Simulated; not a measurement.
# CaSe (001) on Al(100): work function and capacitance, part 2 of 2

Wanted: Δφ, ε and EOT of CaSe (001) on Al(100).

Plane-wave DFT, LDA, built-in PAW.

So far, work function, upper face (eV): step 2 (the bare metal) 4.55; step 3 (10 atoms, units 1) 3.12; step 6 (12 atoms, units 2) 3.24.

## (9) Film on the metal, relaxed, 14 atoms, units 3

System of this step: 3 units of CaSe (001) on Al(100). The cell holds 14 atoms: 8 Al, 3 Ca and 3 Se. Its edges and angles: a = 4.186 Å, b = 4.186 Å, c = 32.367 Å, α = 90.0°, β = 90.0°, γ = 90.0°. Regions: metal, 8 atoms (8 Al); film, 6 atoms (3 Ca and 3 Se). Vacuum lies along c.

The input, input.yaml:

```yaml
crystal:
  lattice:
    - [4.18607214, 0.0, 0.0]
    - [0.0, 4.18607214, 0.0]
    - [0.0, 0.0, 32.3670008891]
  atoms:
    - { symbol: Al, position: [0.0, 0.5, 0.2780609804] }
    - { symbol: Al, position: [0.5, 0.0, 0.2780609804] }
    - { symbol: Al, position: [0.0, 0.0, 0.3389923892] }
    - { symbol: Al, position: [0.5, 0.5, 0.3389923892] }
    - { symbol: Al, position: [0.0, 0.5, 0.399923798] }
    - { symbol: Al, position: [0.5, 0.0, 0.399923798] }
    - { symbol: Al, position: [0.0, 0.0, 0.4608552068] }
    - { symbol: Al, position: [0.5, 0.5, 0.4608552068] }
    - { symbol: Ca, position: [0.5, 0.5, 0.5390366858] }
    - { symbol: Se, position: [0.0, 0.0, 0.5390366858] }
    - { symbol: Ca, position: [0.0, 0.0, 0.6304878527] }
    - { symbol: Se, position: [0.5, 0.5, 0.6304878527] }
    - { symbol: Ca, position: [0.5, 0.5, 0.7219390196] }
    - { symbol: Se, position: [0.0, 0.0, 0.7219390196] }
kpoints:
  mp_grid: { grid: [8, 8, 1] }
hamiltonian:
  xc: lda
scf:
  occupations: { method: fermi_dirac, width: 0.1 }
  convergence: { dr2_threshold: 1.0e-09 }
efield:
  axis: 3
  dipole_correction: true
  ramp_position: 0.97
  ramp_width: 0.06
relax:
  f_tol: 0.01
  max_steps: 90
  constraints: [{ sites: [0, 1, 2, 3] }]
output:
  write_potential: true
  write_density: true
  volumetric_format: npy
```

Launch:

```
> dft run input.yaml --threads 4 --pin off --max-ram 12288MiB --backend cpu --events-out ev --progress --plain --runs-dir out
```

It took 1.8 min on 4 threads of Arm Neoverse V1, shared host; peak memory 1.2 GiB.

Step by step:

| step | energy less that of the first step (eV) | largest force component (eV/Å) |
| --- | --- | --- |
| 1 | 0.0000 | 3.0585 |
| 2 | -0.5764 | 0.4924 |
| 3 | -0.6524 | 0.1000 |
| 4 | -0.6605 | 0.0566 |
| 5 | -0.6620 | 0.0289 |
| 6 | -0.6624 | 0.0051 |

The run keeps the 8 symmetry operations that it works with, so distortions that break them were not tested.

The atoms that moved most (Å):

| atom | dx | dy | dz | length |
| --- | --- | --- | --- | --- |
| Ca9 | 0.000 | 0.000 | 0.350 | 0.350 |
| Se10 | 0.000 | 0.000 | 0.335 | 0.335 |
| Ca11 | 0.000 | 0.000 | 0.293 | 0.293 |
| Se12 | 0.000 | 0.000 | 0.250 | 0.250 |
| Se14 | 0.000 | 0.000 | 0.225 | 0.225 |
| Al7 | 0.000 | 0.000 | 0.196 | 0.196 |
| Al8 | 0.000 | 0.000 | -0.181 | 0.181 |
| Ca13 | 0.000 | 0.000 | 0.103 | 0.103 |

The relaxation took 6 steps and lowered the energy by 0.66 eV; the largest force on the free atoms ends at 0.0051 eV/Å.

The work function is now 3.24 eV, -1.32 eV from the bare metal.

## (10) Atoms held, 14 atoms, units 3, field 0.1 V/Å

The input, input.yaml:

```yaml
crystal:
  lattice:
    - [4.18607214, 0.0, 0.0]
    - [0.0, 4.18607214, 0.0]
    - [0.0, 0.0, 32.3670008891]
  atoms:
    - { symbol: Al, position: [0.0, 0.5, 0.2780609804] }
    - { symbol: Al, position: [0.5, 0.0, 0.2780609804] }
    - { symbol: Al, position: [0.0, 0.0, 0.3389923892] }
    - { symbol: Al, position: [0.5, 0.5, 0.3389923892] }
    - { symbol: Al, position: [0.0, 0.5, 0.3994826783] }
    - { symbol: Al, position: [0.5, 0.0, 0.3994826783] }
    - { symbol: Al, position: [0.0, 0.0, 0.4669237524] }
    - { symbol: Al, position: [0.5, 0.5, 0.4552633923] }
    - { symbol: Ca, position: [0.5, 0.5, 0.5498627433] }
    - { symbol: Se, position: [0.0, 0.0, 0.5493892944] }
    - { symbol: Ca, position: [0.0, 0.0, 0.6395350066] }
    - { symbol: Se, position: [0.5, 0.5, 0.6382075516] }
    - { symbol: Ca, position: [0.5, 0.5, 0.7251239746] }
    - { symbol: Se, position: [0.0, 0.0, 0.7288890363] }
kpoints:
  mp_grid: { grid: [8, 8, 1] }
hamiltonian:
  xc: lda
scf:
  occupations: { method: fermi_dirac, width: 0.1 }
  convergence: { dr2_threshold: 1.0e-10 }
efield:
  axis: 3
  dipole_correction: true
  ramp_position: 0.97
  ramp_width: 0.06
  amplitude: 0.1
output:
  write_potential: true
  write_density: true
  volumetric_format: npy
```

Elapsed: 40 s, on 4 threads; peak memory 1.4 GiB.

The dipole is 0.287 e·Å.

## (11) Atoms held, 14 atoms, units 3, field -0.1 V/Å

input.yaml, as its differences from that of step 10:

```diff
@@ -32,3 +32,3 @@
   ramp_width: 0.06
-  amplitude: 0.1
+  amplitude: -0.1
 output:
```

Run time: 45 s. Hardware: 4 threads; peak memory 1.4 GiB; 3 min of CPU time.

The dipole is -0.0391 e·Å.

## (12) Film on the metal, relaxed, 18 atoms, units 5

System of this step: 5 units of CaSe (001) on Al(100). The cell holds 18 atoms: 8 Al, 5 Ca and 5 Se. Cell: a = 4.186 Å, b = 4.186 Å, c = 38.287 Å, α = 90.0°, β = 90.0°, γ = 90.0°. Regions: metal, 8 atoms (8 Al); film, 10 atoms (5 Ca and 5 Se). Vacuum lies along c.

The input, input.yaml:

```yaml
crystal:
  lattice:
    - [4.18607214, 0.0, 0.0]
    - [0.0, 4.18607214, 0.0]
    - [0.0, 0.0, 38.2870008891]
  atoms:
    - { symbol: Al, position: [0.0, 0.5, 0.2350667274] }
    - { symbol: Al, position: [0.5, 0.0, 0.2350667274] }
    - { symbol: Al, position: [0.0, 0.0, 0.28657682] }
    - { symbol: Al, position: [0.5, 0.5, 0.28657682] }
    - { symbol: Al, position: [0.0, 0.5, 0.3380869127] }
    - { symbol: Al, position: [0.5, 0.0, 0.3380869127] }
    - { symbol: Al, position: [0.0, 0.0, 0.3895970053] }
    - { symbol: Al, position: [0.5, 0.5, 0.3895970053] }
    - { symbol: Ca, position: [0.5, 0.5, 0.4556899335] }
    - { symbol: Se, position: [0.0, 0.0, 0.4556899335] }
    - { symbol: Ca, position: [0.0, 0.0, 0.5330007683] }
    - { symbol: Se, position: [0.5, 0.5, 0.5330007683] }
    - { symbol: Ca, position: [0.5, 0.5, 0.6103116031] }
    - { symbol: Se, position: [0.0, 0.0, 0.6103116031] }
    - { symbol: Ca, position: [0.0, 0.0, 0.6876224378] }
    - { symbol: Se, position: [0.5, 0.5, 0.6876224378] }
    - { symbol: Ca, position: [0.5, 0.5, 0.7649332726] }
    - { symbol: Se, position: [0.0, 0.0, 0.7649332726] }
kpoints:
  mp_grid: { grid: [8, 8, 1] }
hamiltonian:
  xc: lda
scf:
  occupations: { method: fermi_dirac, width: 0.1 }
  convergence: { dr2_threshold: 1.0e-09 }
efield:
  axis: 3
  dipole_correction: true
  ramp_position: 0.97
  ramp_width: 0.06
relax:
  f_tol: 0.01
  max_steps: 90
  constraints: [{ sites: [0, 1, 2, 3] }]
output:
  write_potential: true
  write_density: true
  volumetric_format: npy
```

It took 4.2 min on 4 threads; peak memory 1.8 GiB.

Relaxation path:

| step | energy less that of the first step (eV) | largest force component (eV/Å) |
| --- | --- | --- |
| 1 | 0.0000 | 3.0591 |
| 2 | -0.5770 | 0.5387 |
| 3 | -0.6858 | 0.1224 |
| 4 | -0.6927 | 0.0517 |
| 5 | -0.6953 | 0.0108 |
| 6 | -0.6959 | 0.0087 |

The run keeps the 8 symmetry operations that it works with, so distortions that break them were not tested.

The atoms that moved most (Å):

| atom | dx | dy | dz | length |
| --- | --- | --- | --- | --- |
| Ca9 | 0.000 | 0.000 | 0.354 | 0.354 |
| Se10 | 0.000 | 0.000 | 0.321 | 0.321 |
| Ca11 | 0.000 | 0.000 | 0.266 | 0.266 |
| Se12 | 0.000 | 0.000 | 0.255 | 0.255 |
| Al7 | 0.000 | 0.000 | 0.187 | 0.187 |
| Se14 | 0.000 | 0.000 | 0.181 | 0.181 |
| Al8 | 0.000 | 0.000 | -0.180 | 0.180 |
| Ca13 | 0.000 | 0.000 | 0.170 | 0.170 |

Running mean over 1.972 and then 2.96 Å of the planar mean; the ramp of the sawtooth is left out. Electron's electrostatic potential energy less the Fermi level against z:

| z (Å) | electron's electrostatic potential energy less the Fermi level (eV) |
| --- | --- |
| 4 | 4.52 |
| 5 | 4.49 |
| 6 | 4.19 |
| 7 | 2.66 |
| 8 | -0.0532 |
| 9 | -2.69 |
| 10 | -4.08 |
| 11 | -4.31 |
| 12 | -4.34 |
| 13 | -4.28 |
| 14 | -3.97 |
| 15 | -2.96 |
| 16 | -2.75 |
| 17 | -3.52 |
| 18 | -3.86 |
| 19 | -4.00 |
| 20 | -3.93 |
| 21 | -3.87 |
| 22 | -3.97 |
| 23 | -3.87 |
| 24 | -3.82 |
| 25 | -3.91 |
| 26 | -3.83 |
| 27 | -3.93 |
| 28 | -4.02 |
| 29 | -3.71 |
| 30 | -2.38 |
| 31 | 0.510 |
| 32 | 2.74 |
| 33 | 3.23 |
| 34 | 3.27 |

The relaxation took 6 steps and lowered the energy by 0.70 eV; the largest force on the free atoms ends at 0.0087 eV/Å.

By hand: a sheet of dipoles makes a step −p/(ε₀A) in the electron's potential. With e/ε₀ = 180.95 V·Å, p = 0.1205 e·Å and A = 17.52 Å², that is −180.95 × (0.1205) / 17.52 = -1.245 eV, and the two vacuum levels of the run differ by -1.245 eV.

The work function is now 3.27 eV, -1.28 eV from the bare metal.

## (13) Single point, 18 atoms, units 5, field 0.1 V/Å

The input, input.yaml:

```yaml
crystal:
  lattice:
    - [4.18607214, 0.0, 0.0]
    - [0.0, 4.18607214, 0.0]
    - [0.0, 0.0, 38.2870008891]
  atoms:
    - { symbol: Al, position: [0.0, 0.5, 0.2350667274] }
    - { symbol: Al, position: [0.5, 0.0, 0.2350667274] }
    - { symbol: Al, position: [0.0, 0.0, 0.28657682] }
    - { symbol: Al, position: [0.5, 0.5, 0.28657682] }
    - { symbol: Al, position: [0.0, 0.5, 0.3376866868] }
    - { symbol: Al, position: [0.5, 0.0, 0.3376866868] }
    - { symbol: Al, position: [0.0, 0.0, 0.3944818458] }
    - { symbol: Al, position: [0.5, 0.5, 0.384886638] }
    - { symbol: Ca, position: [0.5, 0.5, 0.4649307546] }
    - { symbol: Se, position: [0.0, 0.0, 0.4640748955] }
    - { symbol: Ca, position: [0.0, 0.0, 0.5399400252] }
    - { symbol: Se, position: [0.5, 0.5, 0.539665917] }
    - { symbol: Ca, position: [0.5, 0.5, 0.6147414882] }
    - { symbol: Se, position: [0.0, 0.0, 0.6150332712] }
    - { symbol: Ca, position: [0.0, 0.0, 0.6905883226] }
    - { symbol: Se, position: [0.5, 0.5, 0.6896082577] }
    - { symbol: Ca, position: [0.5, 0.5, 0.763042464] }
    - { symbol: Se, position: [0.0, 0.0, 0.7662086173] }
kpoints:
  mp_grid: { grid: [8, 8, 1] }
hamiltonian:
  xc: lda
scf:
  occupations: { method: fermi_dirac, width: 0.1 }
  convergence: { dr2_threshold: 1.0e-10 }
efield:
  axis: 3
  dipole_correction: true
  ramp_position: 0.97
  ramp_width: 0.06
  amplitude: 0.1
output:
  write_potential: true
  write_density: true
  volumetric_format: npy
```

Elapsed: 84 s, on 4 threads; peak memory 2 GiB; 5.5 min of CPU time.

The dipole is 0.332 e·Å.

## (14) Atoms held, 18 atoms, units 5, field -0.1 V/Å

input.yaml, as its differences from that of step 13:

```diff
@@ -36,3 +36,3 @@
   ramp_width: 0.06
-  amplitude: 0.1
+  amplitude: -0.1
 output:
```

Elapsed: 93 s, on 4 threads; peak memory 2 GiB.

The dipole is -0.0932 e·Å.

## (15) Work function against thickness

This step: plane-wave DFT, LDA, built-in PAW; work function against the film's thickness.

The runs are now put side by side.

Work function, upper face against units of the film:

| units of the film | work function, upper face (eV) |
| --- | --- |
| 0.00 | 4.55 |
| 1.00 | 3.12 |
| 2.00 | 3.24 |
| 3.00 | 3.24 |
| 5.00 | 3.27 |

Dipole along the normal against units of the film:

| units of the film | dipole along the normal (e·Å) |
| --- | --- |
| 0.00 | 5.0e-5 |
| 1.00 | 0.135 |
| 2.00 | 0.123 |
| 3.00 | 0.124 |
| 5.00 | 0.121 |

## (16) The same run with other settings

This step: plane-wave DFT, LDA, built-in PAW.

System of this step: 1 unit of CaSe (001) on Al(100). The cell holds 10 atoms: 8 Al, 1 Ca and 1 Se. Cell: a = 4.186 Å, b = 4.186 Å, c = 26.447 Å, α = 90.0°, β = 90.0°, γ = 90.0°. Regions: metal, 8 atoms (8 Al); film, 2 atoms (1 Ca and 1 Se). Vacuum lies along c. The cell carries charge +1.

A run with a changed input: it repeats the earlier run at 0.1 V/Å, 1 unit with total_charge to 1.

input.yaml, the sections that differ from step 14:

```yaml
crystal:
  lattice:
    - [4.18607214, 0.0, 0.0]
    - [0.0, 4.18607214, 0.0]
    - [0.0, 0.0, 26.4470008891]
  atoms:
    - { symbol: Al, position: [0.0, 0.5, 0.3403032366] }
    - { symbol: Al, position: [0.5, 0.0, 0.3403032366] }
    - { symbol: Al, position: [0.0, 0.0, 0.41487377] }
    - { symbol: Al, position: [0.5, 0.5, 0.41487377] }
    - { symbol: Al, position: [0.0, 0.5, 0.4888488488] }
    - { symbol: Al, position: [0.5, 0.0, 0.4888488488] }
    - { symbol: Al, position: [0.0, 0.0, 0.573054635] }
    - { symbol: Al, position: [0.5, 0.5, 0.5559400991] }
    - { symbol: Ca, position: [0.5, 0.5, 0.6681928763] }
    - { symbol: Se, position: [0.0, 0.0, 0.6729087363] }
efield:
  axis: 3
  dipole_correction: true
  ramp_position: 0.97
  ramp_width: 0.06
  amplitude: 0.1
total_charge: 1
# kpoints, hamiltonian, scf, output: as in step 14
```

The job ended after 0.03 s (4 threads; peak memory 0.032 GiB).

The input was rejected at the start.

The program's message: “Error: efield: with total_charge ≠ 0 without external_charges — the saw-weighted dipole of a charged cell depends on the ramp position (the isolated-slab reference a dipole correction restores does no …”

## (17) The same run with other settings

An input spoilt on purpose, to show how the run answers: it repeats the earlier run at 0.1 V/Å, 1 unit with accuracy to [1, 2], and scf.max_iter set to 100.

input.yaml, as its differences from that of step 16:

```diff
@@ -23,2 +23,3 @@
   convergence: { dr2_threshold: 1.0e-10 }
+  max_iter: 100
 efield:
@@ -33,2 +34,2 @@
   volumetric_format: npy
-total_charge: 1
+accuracy: [1, 2]
```

The job ended after 0.03 s (4 threads; peak memory 0.022 GiB).

The program refused the input before any cycle.

The program's message: “Error: YAML parse error: error: line 35 column 11: expected string scalar”

The fault put into the input: a value of the wrong type.

## (18) Summary of results

```json
{
 "work function of the strained metal": "4.55 eV",
 "work function with 1 unit": "3.12 eV",
 "work function with 2 units": "3.24 eV",
 "work function with 3 units": "3.24 eV",
 "work function with 5 units": "3.27 eV"
}
```

**Reading.** The thickest film changes the work function by -1.28 eV, to 3.27 eV; no ε of the film was obtained. The change is set by the first layers and then levels off. A fall is what compression of the metal's electron tail, or electrons passing from film to metal, would give. In some field runs the program warns of electrons in the vacuum, so the response of those films is left out. Film thickness counts from the metal's top layer to the film's top atom, and the fit includes the thinnest film, which has no interior. The metal is strained by 3.4 % against its tabulated lattice to fit the film, and one registry was run.

[Logs are printed without paths, hosts, clocks, repeated set-up lines and the standing remarks that a program may print on its own settings, such as how far it seeks lower states.]

[Hosts, paths, dates, database ids (printed as entryN), source tags and the programs' standing remarks are cut or masked in the printed files.]

[Maps of the electrostatic potential energy from the program leave out the sawtooth potential of an applied field or a dipole correction, so their vacuum need not be flat; planar profiles and work functions include it.]
